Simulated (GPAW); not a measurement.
**1T-NiS2 monolayer: simulated STM images**

Wanted: filled- and empty-state images of 1T-NiS2 monolayer, with its work function.

Program: GPAW 26.7.0. Level of theory: GPAW, PAW setups; layer in a repeated cell with vacuum, relaxation of atoms and in-plane cell, in the first sound run; inputs show where later runs differ. Results are calculated unless marked as measured.

### 1. The structure

The cell holds 3 atoms: 2 S and 1 Ni. Its edges and angles: a = 3.350 Å, b = 3.350 Å, c = 20.037 Å, α = 90.0°, β = 90.0°, γ = 120.0°. Vacuum lies along c.

Coordinates:

```cif
data_structure
_symmetry_space_group_name_H-M 'P 1'
_symmetry_Int_Tables_number 1
_cell_length_a 3.3500
_cell_length_b 3.3500
_cell_length_c 20.0374
_cell_angle_alpha 90.000
_cell_angle_beta 90.000
_cell_angle_gamma 120.000
_cell_volume 194.74
loop_
_atom_site_label
_atom_site_type_symbol
_atom_site_fract_x
_atom_site_fract_y
_atom_site_fract_z
_atom_site_occupancy
S1 S 0.66667 0.33333 0.44916 1
Ni2 Ni 0.00000 0.00000 0.50000 1
S3 S 0.33333 0.66667 0.55084 1
```

### 2. Relaxation

Forces are removed first; all later runs use this geometry.

File run.py:

```python
import json
import numpy as np
from ase import Atoms
from ase.filters import FrechetCellFilter
from ase.optimize import BFGS
from gpaw import GPAW, PW

slab = Atoms(
    ['S', 'Ni', 'S'],
    positions=[
        [1.67500, 0.96706, 9.00000],
        [0.00000, 0.00000, 10.01871],
        [-0.00000, 1.93412, 11.03741]],
    cell=[[3.35, 0.0, 0.0], [-1.675, 2.90119, 0.0], [0.0, 0.0, 20.0374]],
    pbc=[True, True, True])

slab.calc = GPAW(mode=PW(600), xc='PBE', kpts={'size': (9, 9, 1), 'gamma': True},
                 occupations={'name': 'fermi-dirac', 'width': 0.05}, nbands='160%',
                 convergence={'density': 1e-05}, maxiter=200,
                 symmetry={'tolerance': 1e-3}, txt='slab.txt')
result = {}
# The in-plane cell is free; stress needs a cell that repeats along all three vectors
path = []
opt = BFGS(FrechetCellFilter(slab, mask=[1, 1, 0, 0, 0, 1]), maxstep=0.2)
opt.attach(lambda: path.append((slab.get_potential_energy(), slab.positions.tolist(), slab.get_forces().tolist())))
result['relaxed'] = bool(opt.run(fmax=0.02, steps=45))
result['path'] = path
result['cell'] = slab.cell.tolist()
print('in-plane lattice', slab.cell.cellpar().round(4)[[0, 1, 5]])
energy = slab.get_potential_energy()
fermi = slab.calc.get_fermi_level()
v = slab.calc.get_electrostatic_potential().mean((0, 1)) - fermi
n = slab.calc.get_pseudo_density().mean((0, 1))
L = slab.cell[2, 2]
z = np.arange(len(v)) * L / len(v)
low, high = slab.positions[:, 2].min(), slab.positions[:, 2].max()
below, above = np.interp([low - 6.8, high + 6.8], z, v)
slopes = [np.interp(x, z, np.gradient(v, z)) for x in (low - 6.8, high + 6.8)]
eps = np.array([[slab.calc.get_eigenvalues(k, s) for k in range(len(slab.calc.get_ibz_k_points()))]
                for s in range(slab.calc.get_number_of_spins())]) - fermi
top, bottom = eps[eps < 0].max(), eps[eps > 0].min()
dipole = slab.get_dipole_moment()[2]
print(f'energy {energy:.4f} eV, Fermi level {fermi:.4f} eV, dipole {dipole:.5f} e A')
print(f'potential 6.8 A off the faces, from the Fermi level: lower {below:.4f} eV, upper {above:.4f} eV')
print(f'slope of the potential there: lower {slopes[0]:.5f}, upper {slopes[1]:.5f} eV/A')
print(f'nearest levels on the mesh: {top:.4f} and {bottom:.4f} eV')
print('magnetic moment', round(slab.get_magnetic_moment(), 3))
result.update(energy=energy, fermi=fermi, dipole=dipole, below=below, above=above, slopes=slopes, edges=[top, bottom],
              z=z.tolist(), v=v.tolist(), n=n.tolist(), positions=slab.positions.tolist(),
              forces=slab.get_forces(apply_constraint=False).tolist(), moments=slab.get_magnetic_moments().tolist())
json.dump(result, open('result.json', 'w'))
```

Command:

```bash
$ OMP_NUM_THREADS=1 OPENBLAS_NUM_THREADS=1 python run.py
```

Output:

```text
Step          Energy          fmax
BFGS:    0      -15.831465        2.158935
BFGS:    1      -15.981721        1.544202
BFGS:    2      -16.132983        0.361984
BFGS:    3      -16.140355        0.279092
BFGS:    4      -16.145580        0.312961
BFGS:    5      -16.153053        0.272098
BFGS:    6      -16.158437        0.142466
BFGS:    7      -16.160147        0.047212
BFGS:    8      -16.160321        0.006289
in-plane lattice [  3.3531   3.3531 120.    ]
energy -16.1602 eV, Fermi level -2.5521 eV, dipole 0.00007 e A
potential 6.8 A off the faces, from the Fermi level: lower 5.5557 eV, upper 5.5553 eV
slope of the potential there: lower 0.00012, upper 0.00008 eV/A
nearest levels on the mesh: -0.2752 and 0.3401 eV
magnetic moment 0.0
```

The job ended after 4.5 min (1 thread of Arm Neoverse V1, shared host; peak memory 0.36 GiB).

This run has no spin polarisation, although Ni can carry a moment.

This step gave:

```
dipole along the normal                    : 6.57e-5 e·Å
levels nearest the Fermi level on the mesh : -0.2752, 0.3401 eV from the Fermi level
```

Table of electrostatic potential energy of an electron (without an applied field's), less the Fermi level, planar mean by z:

z (Å), electrostatic potential energy of an electron (without an applied field's), less the Fermi level, planar mean (eV) and a bar from the least value:
```
        0        5.6 ##############################
        1        5.6 ##############################
        2        5.6 ##############################
        3        5.6 ##############################
        4        5.6 ##############################
        5        5.6 ##############################
        6        5.5 ##############################
        7        5.4 ##############################
        8        2.2 #########################
        9      -15.2 
       10      -10.3 #######
       11      -14.4 #
       12        1.8 #########################
       13        5.4 ##############################
       14        5.5 ##############################
       15        5.6 ##############################
       16        5.6 ##############################
       17        5.6 ##############################
       18        5.6 ##############################
       19        5.6 ##############################
```

Table of pseudo valence density, planar mean by z:

z (Å), pseudo valence density, planar mean (e/Å³) and a bar:
```
        5       0.00 
        6       0.00 
        7       0.01 
        8       0.17 ##
        9       0.44 ######
       10       2.19 ##############################
       11       0.45 ######
       12       0.18 ##
       13       0.01 
       14       0.00 
       15       0.00
```

The relaxation lowered the energy of the cell by 0.329 eV (energies extrapolated to zero smearing; the optimiser's log prints free energies). The largest force left on a free atom is 0.0063 eV/Å.

### 3. The slab's potential

The work function is the vacuum plateau of the electrostatic potential less the Fermi level; a dipole layer lets the two faces have plateaus of their own.

This step: GPAW, PAW setups; slab in vacuum (GPAW 26.7.0).

The cell differs from the one that the last finished run ended in (c 20.037 → 20.353 Å).

File run.py:

```python
import json
import numpy as np
from ase import Atoms
from ase.dft.stm import STM
from gpaw import GPAW, PW

slab = Atoms(
    ['S', 'Ni', 'S'],
    positions=[
        [1.67657, 0.96797, 9.00000],
        [0.00000, 0.00000, 10.17643],
        [-0.00000, 1.93593, 11.35285]],
    cell=[[3.35314, 0.0, 0.0], [-1.67657, 2.90391, 0.0], [0.0, 0.0, 20.3528]],
    pbc=[True, True, False])

slab.calc = GPAW(mode=PW(400), xc='PBE', kpts={'size': (9, 9, 1), 'gamma': True},
                 occupations={'name': 'fermi-dirac', 'width': 0.05}, nbands='160%',
                 convergence={'density': 1e-05}, maxiter=200,
                 poissonsolver={'dipolelayer': 'xy'},
                 symmetry={'tolerance': 1e-3}, txt='slab.txt')
result = {}
energy = slab.get_potential_energy()
fermi = slab.calc.get_fermi_level()
v = slab.calc.get_electrostatic_potential().mean((0, 1)) - fermi
n = slab.calc.get_pseudo_density().mean((0, 1))
L = slab.cell[2, 2]
z = np.arange(len(v)) * L / len(v)
low, high = slab.positions[:, 2].min(), slab.positions[:, 2].max()
below, above = np.interp([low - 6.8, high + 6.8], z, v)
slopes = [np.interp(x, z, np.gradient(v, z)) for x in (low - 6.8, high + 6.8)]
eps = np.array([[slab.calc.get_eigenvalues(k, s) for k in range(len(slab.calc.get_ibz_k_points()))]
                for s in range(slab.calc.get_number_of_spins())]) - fermi
top, bottom = eps[eps < 0].max(), eps[eps > 0].min()
dipole = slab.get_dipole_moment()[2]
print(f'energy {energy:.4f} eV, Fermi level {fermi:.4f} eV, dipole {dipole:.5f} e A')
print(f'potential 6.8 A off the faces, from the Fermi level: lower {below:.4f} eV, upper {above:.4f} eV')
print(f'slope of the potential there: lower {slopes[0]:.5f}, upper {slopes[1]:.5f} eV/A')
print(f'nearest levels on the mesh: {top:.4f} and {bottom:.4f} eV')
print('magnetic moment', round(slab.get_magnetic_moment(), 3))
result.update(energy=energy, fermi=fermi, dipole=dipole, below=below, above=above, slopes=slopes, edges=[top, bottom],
              z=z.tolist(), v=v.tolist(), n=n.tolist(), positions=slab.positions.tolist(),
              forces=slab.get_forces(apply_constraint=False).tolist(), moments=slab.get_magnetic_moments().tolist())

# Images need the states of the whole zone, up to time reversal
slab.calc = slab.calc.fixed_density(symmetry={'point_group': False}, txt='states.txt', nbands='280%',
                                    convergence={'bands': 'CBM+2.3'})
stm = STM(slab)
result['stm'] = []
for bias in [-1.5, 2.0]:
    height = high + 3.0
    current = stm.get_averaged_current(bias, height)
    x, y, h = stm.scan(bias, current)
    i, f = divmod(height / L * stm.ldos.shape[2], 1)
    I = abs((1 - f) * stm.ldos[:, :, int(i)] + f * stm.ldos[:, :, int(i) + 1])
    print(f'bias {bias} V: mean current at 3.0 A {current:.4e}, corrugation {np.ptp(h):.4f} A')
    result['stm'].append(dict(bias=bias, current=current, h=(h - high).tolist(), I=I.tolist()))
json.dump(result, open('result.json', 'w'))
```

Output:

```text
energy -16.1001 eV, Fermi level -2.5995 eV, dipole 0.00040 e A
potential 6.8 A off the faces, from the Fermi level: lower 5.5612 eV, upper 5.5529 eV
slope of the potential there: lower 0.00002, upper -0.00002 eV/A
nearest levels on the mesh: -0.2769 and 0.3419 eV
magnetic moment 0.0
bias -1.5 V: mean current at 3.0 A 8.0401e-05, corrugation 0.3233 A
bias 2.0 V: mean current at 3.0 A 9.0852e-05, corrugation 0.3019 A
```

Run time: 84 s. Hardware: 1 thread; peak memory 0.34 GiB.

This step gave:

```yaml
dipole_along_the_normal: 3.98e-4 e·Å
levels_nearest_the_fermi_level_on_the_mesh: -0.2769, 0.3419 eV from the Fermi level
upper_work_function: 5.553 eV
lower_work_function: 5.561 eV
corrugation_minus_1p5: 0.3233 Å
corrugation_2: 0.3019 Å
upper_ionisation_energy: 5.830 eV
```

The electrostatic potential energy of an electron (without an applied field's), less the Fermi level, planar mean by z:

```
z (Å)  electrostatic potential energy of an electron (without an applied field's), less the Fermi level, planar mean (eV)
    0                                                                                                                5.56
    1                                                                                                                5.56
    2                                                                                                                5.56
    3                                                                                                                5.56
    4                                                                                                                5.56
    5                                                                                                                5.56
    6                                                                                                                5.56
    7                                                                                                                5.46
    8                                                                                                                3.46
    9                                                                                                               -16.9
   10                                                                                                               -9.50
   11                                                                                                               -10.5
   12                                                                                                              -0.512
   13                                                                                                                5.26
   14                                                                                                                5.54
   15                                                                                                                5.55
   16                                                                                                                5.55
   17                                                                                                                5.55
   18                                                                                                                5.55
   19                                                                                                                5.55
   20                                                                                                                5.55
```

Pseudo valence density, planar mean against z:

```
z (Å)  pseudo valence density, planar mean (e/Å³)
    5                                      1.5e-5
    6                                      2.6e-4
    7                                     0.00493
    8                                       0.110
    9                                       0.387
   10                                        1.80
   11                                       0.511
   12                                       0.256
   13                                      0.0153
   14                                      7.1e-4
   15                                      4.1e-5
```

Tip height over the top atom over a1 and a2. Sample bias -1.5 V, constant current at the mean current 3.0 Å over the top atom.

Values in Å, 16 rows by 16 columns:
```
2.83 2.86 2.91 2.96 3.00 3.03 3.05 3.06 3.06 3.05 3.03 3.00 2.96 2.91 2.86 2.83
2.87 2.91 2.96 3.01 3.04 3.07 3.09 3.09 3.09 3.07 3.04 3.01 2.96 2.91 2.87 2.85
2.91 2.96 3.01 3.05 3.08 3.11 3.12 3.12 3.11 3.08 3.05 3.01 2.96 2.91 2.88 2.88
2.95 3.00 3.04 3.08 3.11 3.13 3.14 3.13 3.11 3.08 3.04 3.00 2.95 2.92 2.90 2.92
2.99 3.03 3.07 3.11 3.13 3.15 3.15 3.13 3.11 3.07 3.03 2.99 2.94 2.92 2.92 2.94
3.01 3.05 3.09 3.12 3.14 3.15 3.14 3.12 3.09 3.05 3.01 2.97 2.94 2.92 2.94 2.97
3.03 3.06 3.09 3.12 3.13 3.13 3.12 3.09 3.06 3.03 2.99 2.95 2.93 2.93 2.95 2.99
3.03 3.06 3.09 3.11 3.11 3.11 3.09 3.06 3.03 3.00 2.96 2.93 2.92 2.93 2.96 3.00
3.03 3.05 3.07 3.08 3.08 3.07 3.05 3.03 3.00 2.97 2.94 2.92 2.92 2.94 2.97 3.00
3.01 3.03 3.04 3.05 3.04 3.03 3.01 2.99 2.96 2.94 2.91 2.90 2.91 2.94 2.96 2.99
2.99 3.00 3.01 3.01 3.00 2.99 2.97 2.95 2.93 2.92 2.90 2.90 2.92 2.93 2.95 2.97
2.95 2.96 2.96 2.96 2.95 2.94 2.94 2.93 2.92 2.92 2.91 2.92 2.92 2.93 2.94 2.94
2.91 2.91 2.91 2.91 2.92 2.92 2.92 2.93 2.93 2.94 2.94 2.93 2.93 2.92 2.92 2.92
2.87 2.86 2.87 2.88 2.90 2.92 2.94 2.95 2.96 2.97 2.96 2.95 2.94 2.92 2.90 2.88
2.83 2.83 2.85 2.88 2.92 2.94 2.97 2.99 3.00 3.00 2.99 2.97 2.94 2.92 2.88 2.85
2.82 2.83 2.87 2.91 2.95 2.99 3.01 3.03 3.03 3.03 3.01 2.99 2.95 2.91 2.87 2.83
```
Columns: a1 from 0 to 0.938; rows upwards: a2 from 0 to 0.938.

Local density of states summed over the bias window over a1 and a2. Sample bias -1.5 V, constant height 3.0 Å over the top atom.

Ten even steps from '0' (0.55 × 1e-4 arbitrary) to '9' (1.23 × 1e-4 arbitrary):
```
0012345665432100
0123567776532100
1235688886532100
2356899986532111
3468999986432112
4578999875421112
4678998764321123
4678887643211123
4566665432111123
4455544321111123
3333332211111122
2222221111111112
1111111111111111
0000111222221110
0000122333322100
0001234444432100
```
Columns: a1 from 0 to 0.938; rows upwards: a2 from 0 to 0.938.

Tip height over the top atom over a1 and a2. Sample bias 2 V, constant current at the mean current 3.0 Å over the top atom.

Ten even steps from '_' (2.85 Å) to '@' (3.15 Å):
```
..::--==++************++==--::..
::--==++**####%%####**++==--::..
--==++**##%%@@@@%%##**++==--::::
==++**##%%@@@@@@%%##**++==::::::
==**##%%@@@@@@@@%%##**==--::::--
++**##@@@@@@@@@@##**++==::::::==
++**%%@@@@@@@@%%**++==--....--==
++**##%%%%%%##**++==--......--==
++**########**++==--..____..--==
++**********++==--..______..--==
==++++++++====::..________..::==
==========--::....______....::--
--------::::::............::::::
::::::::::::::----------::::::::
......::::--============--::::..
....::--====++++++++++====--::..
```
Columns: a1 from 0 to 0.938; rows upwards: a2 from 0 to 0.938.

Local density of states summed over the bias window over a1 and a2. Sample bias 2 V, constant height 3.0 Å over the top atom.

Ten even steps from '_' (0.65 × 1e-4 arbitrary) to '@' (1.38 × 1e-4 arbitrary):
```
__....::--==++++++++==--::....__
....::==++**######**++==::....__
..::==++**%%%%%%%%**++==::......
::--++**%%@@@@@@%%**++--::......
--==**%%@@@@@@@@%%**==--::....::
--++##%%@@@@@@%%##++--::......::
==++##%%@@@@%%##++==::..____..::
==++##%%%%%%##++==--..______..--
==++********++==--..________..--
--==++++++==--::..__________..::
----====----::..____________..::
::::::::::::..______________..::
..............____________......
................................
______....::::::----::::::....__
____....::----======----::....__
```
Columns: a1 from 0 to 0.938; rows upwards: a2 from 0 to 0.938.

The layer is gapped, so the Fermi level lies somewhere inside the gap, set by smearing and numerics, and these work functions are no property of the material; the band edges below the vacuum level are. The potential is flat to 1.9e-5 eV/Å where it is read, so the vacuum is wide enough.

### 4. Summary of results

```json
{
 "work function, upper and lower face (Fermi level placed in the gap by the smearing)": "5.553 and 5.561 eV",
 "ionisation energy from the upper face (highest filled level on the mesh)": "5.83 eV",
 "electron affinity from the upper face (lowest empty Kohn-Sham level on the mesh)": "5.21 eV",
 "dipole along the normal": "4.0e-4 e Å",
 "corrugation at -1.5 V": "0.323 Å",
 "corrugation at 2 V": "0.302 Å"
}
```

**Reading.** The tip height varies by 0.30 to 0.32 Å over the cell, much the same at every bias tried. Negative sample bias images filled states, positive bias empty ones. The levels nearest the Fermi level on the mesh lie 0.619 eV apart, so the slab is gapped there: the smearing puts the Fermi level inside the gap, and from either face the ionisation energy is the work function plus 0.28 eV. Both are Kohn-Sham levels on the mesh, and semilocal gaps are too small, so the affinity tends to come out too large and the ionisation energy too small. The images are of Tersoff-Hamann type: an s-wave tip, no tip-sample forces, heights closer than in a microscope. Biases count from a Fermi level whose place in the gap is arbitrary, so only their reach past the band edges has a meaning. The small printed dipole stands for a step of -7.4 meV from the lower to the upper face, and the probes find -8.3 meV; values this small are near the numerical noise of both. The runs had no spin polarisation, so a magnetic state, which thin layers of d-metal atoms can have, wasn't tested. The layer's cell and atoms come from the relaxation; spin-orbit coupling and temperature are left out.

[Logs are printed without paths, hosts, clocks, repeated set-up lines and the standing remarks that a program may print on its own settings, such as how far it seeks lower states.]

[Hosts, paths, dates, database ids (printed as entryN), source tags and the programs' standing remarks are cut or masked in the printed files.]
